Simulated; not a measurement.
# Simulated STM of Cr monolayer on Al(100), started antiferromagnetic, part 4 of 5

What would an STM show on Cr monolayer on Al(100), started antiferromagnetic at several biases?

Plane-wave DFT, PBE, built-in PAW (the session's first sound run).

So far, work function, upper face (eV): step 2 (relaxing the slab, PBE) 4.36; step 3 (band densities for the images, PBE) 4.34; step 4 (another functional: hamiltonian.xc = "rpbe") 4.21.

### Step 5. Another functional: hamiltonian.xc = "r2scan"

This step: plane-wave DFT, r2SCAN, built-in PAW; Tersoff-Hamann images, but for the change named below.

The geometry is kept and the functional is r2SCAN; other changes against the main runs: but for the change named below files and cutoff 420 → 500.

Input file input.yaml:

```yaml
crystal:
  lattice:
    - [4.05, 0.0, 0.0]
    - [0.0, 4.05, 0.0]
    - [0.0, 0.0, 25.1]
  atoms:
    - { symbol: Al, position: [0.0, 0.0, 0.3386454183] }
    - { symbol: Al, position: [0.5, 0.5, 0.3386454183] }
    - { symbol: Al, position: [0.0, 0.5, 0.4193227092] }
    - { symbol: Al, position: [0.5, 0.0, 0.4193227092] }
    - { symbol: Al, position: [0.0, 0.0, 0.5026893476] }
    - { symbol: Al, position: [0.5, 0.5, 0.5026893487] }
    - { symbol: Al, position: [0.0, 0.5, 0.5855016071] }
    - { symbol: Al, position: [0.5, 0.0, 0.5855016071] }
    - { symbol: Cr, position: [0.0, 0.0, 0.6584416632], spin: 3.0 }
    - { symbol: Cr, position: [0.5, 0.5, 0.6584416406], spin: -3.0 }
magnetization:
  spin_polarized: true
kpoints:
  mp_grid: { grid: [16, 16, 1] }
hamiltonian:
  xc: r2scan
scf:
  occupations: { method: fermi_dirac, width: 0.05 }
  convergence: { dr2_threshold: 1.0e-09 }
  n_extra_bands: 22
efield:
  axis: 3
  dipole_correction: true
  ramp_position: 0.97
  ramp_width: 0.06
output:
  band_densities: [{ e_range: [-1.0, 0] }, { e_range: [0, 1.0] }]
  write_potential: true
  write_density: true
  volumetric_format: npy
```

Command:

```console
dft run input.yaml --threads 4 --pin off --max-ram 6144MiB --backend cpu --events-out ev --progress --plain --runs-dir out
```

Numbers of over 12 decimals in the logs are rounded to 6 here.

The program printed:

```text
[...]
Crystal: 10 atoms, lattice volume = 411.703 Å³
Basis set: ecut = 500 eV, 10539 PW (Γ), exchange–correlation on 120×120×768 points (64 copies of the dense FFT grid, shifted against one another)
Bands: 48, of which v1, the nominal top of the filled ones, is band 26 counted from 1 (25 counted from 0)
Symmetry: 8 space group operations
k-points: 45 of 256
[...]
Starting moments: Σ|m| = 6 μB on 2 of 10 sites
[...]
SCF iter   1: F=—  HF=-11086.397226 eV  |F-HF|=—  |Δ(HF+E_count)|=         —  Δρ=2.47e-2 (↑2.47e-2 ↓2.47e-2)  dr2=3.52e1  dr2_τ=5.56e-2  dr2_m=8.45e-2  M=-0.001 μB ∫|m|=6.272 μB  β_m=0.30  ethr=3.10e-3  p=-0.000 e·Å  D=-4.19e-8 V/Å  ΔV_dip=0.00 eV  dr2_dipole=3.81e0  V_vac-E_F(+/−)=6.29/6.29 eV  ⟨swp⟩=8.4  Hψ=23524  notcnv=0  defer=487
[...]
SCF iter  24: F=-11085.449882 eV  HF=-11085.449882 eV  |F-HF|=2.51e-10  |Δ(HF+E_count)|=  7.46e-11  Δρ=6.77e-8 (↑6.62e-8 ↓6.77e-8)  dr2=3.08e-10  dr2_τ=1.34e-13  dr2_m=1.12e-11  M=0.000 μB ∫|m|=8.592 μB  ethr=1.00e-12  p=0.010 e·Å  D=4.40e-3 V/Å  ΔV_dip=-0.11 eV  dr2_dipole=1.75e-11  V_vac-E_F(+/−)=4.34/4.45 eV  ⟨swp⟩=4.2  Hψ=11560  notcnv=0
SCF 1 converged in 24 iterations: F = -11085.449882 eV  dr2 = 3.08e-10
[...]
the search or the solves at the SCF's close seem to have found levels that the self-consistency loop had missed (the run counts 2). By its estimate they hold under 1e-12 electrons; where the run keeps them, the occupations were computed again with them
[...]
this state was not tested for a lower state beside it, because the mixer in use, unlike msr1, does not test its closes by its own steps (another_mixer; see scf.mixing.algorithm and scf.lower_state_search)
SCF converged after 24 iterations
an eigenvalue changed by more than its tolerance at an iteration that met the thresholds in force, so the SCF went on 2 times, its first undamped step at iteration 20: the last check found none over its tolerance
Magnetization: 0.0000 μB (26.0000 up, 26.0000 down)
Absolute magnetization: 8.5966 μB (∫|ρ↑−ρ↓|, with the PAW one-centre terms)
[...]
Per-site moments (μB) at R_I (Å): [(-0.026791, 1.181310), (0.026791, 1.181310), (-4.463980261353685e-9, 1.181310), (-4.46398011729844e-9, 1.181310), (0.023048, 1.181310), (-0.023048, 1.181310), (-1.687936120361223e-8, 1.126090), (-1.6879361023009962e-8, 1.126090), (3.683558, 1.126090), (-3.683557, 1.126090)]
Free energy (F): -11085.449882 eV
[...]
Internal energy: -11085.407673 eV  (E = F + TS)
E sigma→0 (E₀):  -11085.428777 eV
Entropy (-TS):   -0.042209 eV (-4.221 meV/atom)
Fermi energy:    1.027262 eV
Dipole field:    D = 0.004401 V/Å  (p = 0.010013 e·Å, saw-weighted, corrected)
Work function:   Φ+ = 4.3438 eV   Φ− = 4.4543 eV
[...]
--- Band table (eV; the first three rows and the last of 90) ---
  k-point 0 ↑: bands = [... 22 lower, 0.0847, 0.1501, 0.1753, 1.1591, 1.5168, 1.6741, 1.6741, 2.6871, ... 18 higher]
  k-point 1 ↑: bands = [... 22 lower, 0.1084, 0.2287, 0.7174, 1.1108, 1.5243, 1.6940, 1.9223, 2.7599, ... 18 higher]
  k-point 2 ↑: bands = [... 22 lower, 0.1799, 0.3216, 0.5389, 1.5530, 1.7534, 1.8487, 2.5034, 2.6455, ... 18 higher]
  k-point 44 ↓: bands = [... 22 lower, -0.5654, -0.5654, -0.2379, -0.1862, 0.1652, 0.1652, 0.9057, 2.0125, ... 18 higher]
--- Band densities, each state counted as filled ---
  window                                       electrons  max residual (eV)  cut levels
  e_range: [-1, 0]                   2.628906 + 2.628906             1.4e-6           0
  e_range: [0, 1]                    2.410156 + 2.410156             2.5e-4           0
```

Wall time 4.2 min (4 threads of Arm Neoverse V1, shared host); peak memory 3.2 GiB.

This step gave:

* energy at zero smearing: -11085.4288 eV
* work function, upper face: 4.344 eV
* work function, lower face: 4.454 eV
* dipole along the normal: 0.01001 e·Å
* decay constant at -1 V: 1.132 Å⁻¹
* decay constant at +1 V: 1.117 Å⁻¹
* step between the vacuum levels: -0.1105 eV

Tip height over the top atom over a1 and a2. Constant current at the density 8.788e-04 e/Å^3, sample bias -1 V.

Values in Å, 12 rows by 16 columns, each cell a mean:
```
3.012 3.011 3.008 3.004 2.999 2.994 2.990 2.987 2.986 2.988 2.991 2.996 3.001 3.006 3.010 3.012
3.009 3.008 3.006 3.003 2.999 2.996 2.993 2.991 2.991 2.992 2.994 2.997 3.001 3.004 3.007 3.008
3.002 3.002 3.001 3.001 3.000 2.999 2.998 2.998 2.998 2.998 2.999 3.000 3.000 3.001 3.002 3.002
2.995 2.996 2.997 2.999 3.001 3.002 3.004 3.004 3.005 3.004 3.003 3.002 3.000 2.998 2.996 2.995
2.988 2.990 2.993 2.997 3.001 3.005 3.008 3.010 3.010 3.009 3.007 3.003 2.999 2.995 2.991 2.989
2.985 2.987 2.991 2.996 3.001 3.006 3.010 3.012 3.013 3.011 3.008 3.004 2.999 2.993 2.989 2.986
2.986 2.988 2.991 2.996 3.001 3.006 3.010 3.012 3.012 3.011 3.008 3.004 2.999 2.994 2.990 2.987
2.991 2.992 2.994 2.997 3.001 3.004 3.007 3.008 3.009 3.008 3.006 3.003 2.999 2.996 2.993 2.991
2.998 2.998 2.999 3.000 3.000 3.001 3.002 3.002 3.002 3.002 3.001 3.001 3.000 2.999 2.998 2.998
3.005 3.004 3.003 3.002 3.000 2.998 2.996 2.995 2.995 2.996 2.997 2.999 3.001 3.002 3.004 3.004
3.010 3.009 3.007 3.003 2.999 2.995 2.991 2.989 2.988 2.990 2.993 2.997 3.001 3.005 3.008 3.010
3.013 3.011 3.008 3.004 2.999 2.993 2.989 2.986 2.985 2.987 2.991 2.996 3.001 3.006 3.010 3.012
```
Columns: a1 from 0 to 0.967; rows upwards: a2 from 0 to 0.967.

Tip height over the top atom over a1 and a2. Constant current at the density 8.788e-04 e/Å^3, sample bias -1 V, tip polarisation 0.4 along the up spin.

Ten even steps from '_' (2.95 Å) to '@' (3.07 Å), each cell a mean:
```
@@@@@@@@%%%%####**++====------::------====++**####%%%%@@@@@@
@@@@@@@@%%%%##****++====----::::::----====++****##%%%%@@@@@@
@@@@%%%%%%####**++++==----::::::::::----==++++**####%%%%%%@@
%%%%%%####****++++==----::::::::::::::----==++++****####%%%%
######******++++====--::::::......::::::--====++++******####
********++++====----::::..............::::----====++++******
++++++++======----::::..................::::----======++++++
========------::::::......__________......::::::------======
----------::::::......__________________......::::::--------
--------::::::......______________________......::::::------
----::::::::::......______________________......::::::::::--
------::::::::......______________________......::::::::----
----------::::::......__________________......::::::--------
======--------::::......______________......::::--------====
++++++======----::::::......______......::::::----======++++
****++++++++====----::::..............::::----====++++++++**
####******++++====----::::::......::::::----====++++******##
%%%%######****++++==----::::::::::::::----==++++****######%%
%%%%%%%%####****++====----::::::::::----====++****####%%%%%%
@@@@@@%%%%####****++====----::::::----====++****####%%%%@@@@
@@@@@@@@%%%%####**++====------::------====++**####%%%%@@@@@@
@@@@@@@@@@%%####**++++==--------------==++++**####%%@@@@@@@@
```
Columns: a1 from 0 to 0.967; rows upwards: a2 from 0 to 0.967.

Tip height over the top atom over a1 and a2. Constant current at the density 9.768e-04 e/Å^3, sample bias +1 V.

Values in Å, 12 rows by 16 columns, each cell a mean:
```
3.05 3.04 3.03 3.02 3.00 2.97 2.95 2.94 2.94 2.95 2.96 2.98 3.00 3.02 3.04 3.05
3.03 3.03 3.02 3.01 3.00 2.98 2.97 2.96 2.96 2.97 2.98 2.99 3.00 3.02 3.03 3.03
3.01 3.01 3.01 3.00 3.00 3.00 2.99 2.99 2.99 2.99 3.00 3.00 3.00 3.01 3.01 3.01
2.98 2.98 2.99 3.00 3.00 3.01 3.02 3.02 3.02 3.02 3.01 3.01 3.00 2.99 2.98 2.98
2.95 2.96 2.97 2.99 3.00 3.02 3.03 3.04 3.04 3.04 3.03 3.01 3.00 2.98 2.96 2.95
2.93 2.94 2.96 2.98 3.01 3.02 3.04 3.05 3.05 3.04 3.03 3.02 2.99 2.97 2.95 2.94
2.94 2.95 2.96 2.98 3.00 3.02 3.04 3.05 3.05 3.04 3.03 3.02 3.00 2.97 2.95 2.94
2.96 2.97 2.98 2.99 3.00 3.02 3.03 3.03 3.03 3.03 3.02 3.01 3.00 2.98 2.97 2.96
2.99 2.99 3.00 3.00 3.00 3.01 3.01 3.01 3.01 3.01 3.01 3.00 3.00 3.00 2.99 2.99
3.02 3.02 3.01 3.01 3.00 2.99 2.99 2.98 2.98 2.98 2.99 3.00 3.00 3.01 3.02 3.02
3.04 3.04 3.03 3.01 3.00 2.98 2.96 2.95 2.95 2.96 2.97 2.99 3.00 3.02 3.03 3.04
3.05 3.04 3.03 3.02 2.99 2.97 2.95 2.94 2.93 2.94 2.96 2.98 3.01 3.02 3.04 3.05
```
Columns: a1 from 0 to 0.967; rows upwards: a2 from 0 to 0.967.

Tip height over the top atom over a1 and a2. Constant current at the density 9.768e-04 e/Å^3, sample bias +1 V, tip polarisation 0.4 along the up spin.

Ten even steps from '_' (2.89 Å) to '@' (3.16 Å), each cell a mean:
```
@@@@@@@@%%%%##**++++==--::..........::--==++++**##%%%%@@@@@@
@@@@@@%%%%%%##**++====--::..........::--====++**##%%%%%%@@@@
@@%%%%%%%%##****++==----::..........::----==++****##%%%%%%%%
%%%%######****++====--::::..........::::--====++****######%%
######****++++====--::::..............::::--====++++****####
****++++++======--::::......______......::::--======++++++**
==========------::::......__________......::::------========
------------::::::......______________......::::::----------
::::::::::::........______________________........::::::::::
..................__________________________................
..............__________________________________............
................______________________________..............
::::::::::..........______________________..........::::::::
--------::::::::......__________________......::::::::------
==========------::::......__________......::::------========
++++++++++====----::::......______......::::----====++++++++
**********++++====--::::......__......::::--====++++********
##########****++====--::::..........::::--====++****########
%%%%%%%%####****++==--::::..........::::--==++****####%%%%%%
@@@@@@%%%%####**++====--::..........::--====++**####%%%%@@@@
@@@@@@@@%%%%##**++++==--::..........::--==++++**##%%%%@@@@@@
@@@@@@@@%%%%##****++==--::..........::--==++****##%%%%@@@@@@
```
Columns: a1 from 0 to 0.967; rows upwards: a2 from 0 to 0.967.

Site moment by atom:

```csv
atom,site moment (μB)
Al1,-0.03
Al2,0.03
Al3,0.00
Al4,0.00
Al5,0.02
Al6,-0.02
Al7,0.00
Al8,0.00
Cr9,3.68
Cr10,-3.68
```

The work function comes to 4.34 eV, +0.00 eV from the first level.

### Step 6. Varying the input

This step: plane-wave DFT, PBE, built-in PAW; Tersoff-Hamann images.

A run with a changed input: it repeats the earlier run that gave the images with kpoints.mp_grid.grid from [16, 16, 1] to [4, 4, 1]; its output block differs too.

Edit input.yaml of step 5 so:

```diff
@@ -19,5 +19,5 @@
 kpoints:
-  mp_grid: { grid: [16, 16, 1] }
+  mp_grid: { grid: [4, 4, 1] }
 hamiltonian:
-  xc: r2scan
+  xc: pbe
 scf:
```

The program printed:

```text
[...]
Crystal: 10 atoms, lattice volume = 411.703 Å³
Basis set: ecut = 420 eV, 8099 PW (Γ)
Bands: 48, of which v1, the nominal top of the filled ones, is band 26 counted from 1 (25 counted from 0)
Symmetry: 8 space group operations
k-points: 6 of 16
[...]
Starting moments: Σ|m| = 6 μB on 2 of 10 sites
[...]
SCF iter   1: F=—  HF=-11054.006936 eV  |F-HF|=—  |Δ(HF+E_count)|=         —  Δρ=2.63e-2 (↑2.63e-2 ↓2.63e-2)  dr2=4.30e1  dr2_m=2.44e-2  M=-0.006 μB ∫|m|=5.796 μB  β_m=0.30  ethr=3.10e-3  p=-0.000 e·Å  D=-8.26e-7 V/Å  ΔV_dip=0.00 eV  dr2_dipole=4.96e0  V_vac-E_F(+/−)=6.40/6.40 eV  ⟨swp⟩=8.3  Hψ=3104  notcnv=0  defer=50
[...]
SCF iter   2: F=—  HF=-11052.404956 eV  |F-HF|=—  |Δ(HF+E_count)|=    1.60e0  Δρ=1.66e-2 (↑1.66e-2 ↓1.66e-2)  dr2=1.73e1  dr2_m=4.79e-1  M=-0.004 μB ∫|m|=6.820 μB  β_m=0.30  ethr=3.10e-3  p=0.007 e·Å  D=3.11e-3 V/Å  ΔV_dip=-0.08 eV  dr2_dipole=1.64e0  V_vac-E_F(+/−)=5.83/5.90 eV  ⟨swp⟩=3.0  Hψ=1094  notcnv=0  defer=126  κ⁻¹=1.0e0(r=1)
[...]
spin=Collinear: Resta preconditioning applied to the charge; magnetization (m = ρ↑ − ρ↓) channel mixes plain (no charge-response kernel on spin).
density mixer auto → broyden: gapped, with many states about μ (density of states about μ 1.38 of a free-electron gas's, 50 screened modes)
SCF iter   3: F=—  HF=-11051.653894 eV  |F-HF|=—  |Δ(HF+E_count)|=   7.51e-1  Δρ=1.32e-2 (↑1.32e-2 ↓1.32e-2)  dr2=7.51e-1  dr2_m=5.79e-1  M=-0.003 μB ∫|m|=7.589 μB  β_m=0.30  ethr=3.10e-3  p=0.044 e·Å  D=1.94e-2 V/Å  ΔV_dip=-0.49 eV  dr2_dipole=1.09e-1  V_vac-E_F(+/−)=4.31/4.80 eV  ⟨swp⟩=3.5  Hψ=956  notcnv=0  defer=126  κ⁻¹=5.9e-2(r=2)
[...]
SCF iter  21: F=-11051.566770 eV  HF=-11051.566770 eV  |F-HF|=2.96e-10  |Δ(HF+E_count)|=  3.00e-10  Δρ=1.05e-7 (↑1.05e-7 ↓1.02e-7)  dr2=2.95e-10  dr2_m=1.15e-11  M=0.000 μB ∫|m|=7.745 μB  ethr=1.22e-12  p=0.006 e·Å  D=2.71e-3 V/Å  ΔV_dip=-0.07 eV  dr2_dipole=9.59e-11  V_vac-E_F(+/−)=4.28/4.35 eV  ⟨swp⟩=19.8  Hψ=3782  notcnv=0
SCF 1 converged in 21 iterations: F = -11051.566770 eV  dr2 = 2.95e-10
[...]
SCF converged after 21 iterations
Magnetization: 0.0000 μB (26.0000 up, 26.0000 down)
Absolute magnetization: 7.7503 μB (∫|ρ↑−ρ↓|, with the PAW one-centre terms)
[...]
Per-site moments (μB) at R_I (Å): [(-0.00942358, 1.181310), (0.00942356, 1.181310), (-8.067787520450499e-9, 1.181310), (-8.067787319164911e-9, 1.181310), (-0.00556439, 1.181310), (0.0055644, 1.181310), (2.9718417356587483e-8, 1.126090), (2.9718417626099735e-8, 1.126090), (3.344636, 1.126090), (-3.344636, 1.126090)]
Free energy (F): -11051.566770 eV
[...]
Internal energy: -11051.499643 eV  (E = F + TS)
E sigma→0 (E₀):  -11051.533207 eV
Entropy (-TS):   -0.067126 eV (-6.713 meV/atom)
Fermi energy:    1.049858 eV
Dipole field:    D = 0.002721 V/Å  (p = 0.006192 e·Å, saw-weighted, corrected)
Work function:   Φ+ = 4.2793 eV   Φ− = 4.3476 eV
[...]
--- Band table (eV; the first three rows and the last of 12) ---
  k-point 0 ↑: bands = [... 22 lower, 0.2767, 0.2954, 0.3228, 1.1334, 1.5047, 1.6695, 1.6695, 2.4629, ... 18 higher]
  k-point 1 ↑: bands = [... 22 lower, 0.5458, 0.6124, 0.7294, 1.2485, 1.7665, 1.8330, 2.3396, 2.4981, ... 18 higher]
  k-point 2 ↑: bands = [... 22 lower, 0.5276, 0.8835, 0.9882, 1.2809, 1.5439, 1.5702, 1.7387, 2.3760, ... 18 higher]
  k-point 5 ↓: bands = [... 22 lower, -0.3703, -0.3703, -0.0149, -0.0115, 0.3341, 0.3341, 0.9163, 1.8948, ... 18 higher]
--- Band densities, each state counted as filled ---
  window                                       electrons  max residual (eV)  cut levels
  e_range: [-1, 0]                   2.750000 + 2.750000             2.0e-6           0
  e_range: [0, 1]                    3.312500 + 3.312500             2.5e-4           0
```

Elapsed: 12 s, on 4 threads; peak memory 0.88 GiB.

```csv
quantity,this run,earlier run,difference
"work function, upper face (eV)",4.279,4.341,-0.062
"work function, lower face (eV)",4.348,4.363,-0.015
dipole along the normal (e·Å),0.006192,0.001962,0.0042
decay constant at -1 V (Å⁻¹),1.098,1.108,-0.010
"corrugation at -1 V, setpoint from 3 Å (Å)",0.05424,0.04166,0.013
"corrugation at -1 V, setpoint from 3 Å, polarised tip (Å)",0.1573,0.1355,0.022
decay constant at +1 V (Å⁻¹),1.068,1.070,-0.0019
"corrugation at +1 V, setpoint from 3 Å (Å)",0.1261,0.1270,-9.3e-4
```

What moves beyond 0.01 in its unit (for the dipole 0.5 % and 5e-5 e·Å, for corrugations under 0.1 Å a tenth of their size): dipole along the normal (+0.00423 e·Å), work function, upper face (-0.0618 eV), corrugation at -1 V, setpoint from 3 Å (+0.0126 Å), corrugation at -1 V, setpoint from 3 Å, polarised tip (+0.0218 Å) and work function, lower face (-0.0151 eV), among others.

The change shows in the results, which are not taken further.

(Part 4 of 5 ends here.)

[Logs are printed without paths, hosts, clocks, repeated set-up lines and the standing remarks that a program may print on its own settings, such as how far it seeks lower states.]

[Hosts, paths, dates, database ids (printed as entryN), source tags and the programs' standing remarks are cut or masked in the printed files.]
